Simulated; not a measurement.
Entries from a set of simulations; values are calculated unless marked as measured.

```xyz
28
Lattice="2.773 0.000 0.000 0.000 2.773 0.000 0.000 0.000 68.724" Properties=species:S:1:pos:R:3 subject="I(V) of Pt(100) + 2 layers Rh(100) / 4.0 Å vacuum / Pt(100)" method="plane-wave DFT, PBE, PAW files; density and current solved under bias between two reservoirs (Landauer), atoms on ideal sites; PAW set soft_1 (and 1 further level or step)" program="unnamed code" settings_of_one_run="cutoff 420 eV, 7×7×1 k-mesh, Fermi-Dirac occupations, smearing width 0.1 eV, lead face Pt(100), overlayer Rh(100), overlayer layers 2, gap 4 A, plane to plane, PAW set soft 1" cost="1 run, 59 min in all on 4 threads of Arm Neoverse N1, shared host (the runs of this entry)" notes="The program’s warnings: xc potential rough in thin density. Spin-orbit coupling is left out, which matters for Pt." conductance_at_0_v="4.0e14 S/m²" current_density_at_minus_1_v="-3.17e14 A/m²" current_density_at_minus_0p5_v="-1.75e14 A/m²" current_density_at_0p5_v="1.76e14 A/m²" current_density_at_1_v="3.16e14 A/m²" voltage_drop_at_1_v="0.930 V"
Pt    0.000    0.000    7.000
Pt    1.387    1.387    8.961
Pt    0.000    0.000   10.922
Pt    1.387    1.387   12.883
Pt    0.000    0.000   14.844
Pt    1.387    1.387   16.805
Pt    0.000    0.000   18.765
Pt    1.387    1.387   20.726
Pt    0.000    0.000   22.687
Pt    1.387    1.387   24.648
Pt    0.000    0.000   26.609
Pt    1.387    1.387   28.570
Pt    0.000    0.000   30.531
Rh    1.387    1.387   32.405
Rh    0.000    0.000   34.194
Pt    0.000    0.000   38.194
Pt    1.387    1.387   40.154
Pt    0.000    0.000   42.115
Pt    1.387    1.387   44.076
Pt    0.000    0.000   46.037
Pt    1.387    1.387   47.998
Pt    0.000    0.000   49.959
Pt    1.387    1.387   51.920
Pt    0.000    0.000   53.881
Pt    1.387    1.387   55.842
Pt    0.000    0.000   57.803
Pt    1.387    1.387   59.763
Pt    0.000    0.000   61.724
```

[Logs are printed without paths, hosts, clocks, repeated set-up lines and the standing remarks that a program may print on its own settings, such as how far it seeks lower states.]

[Hosts, paths, dates, database ids (printed as entryN), source tags and the programs' standing remarks are cut or masked in the printed files.]
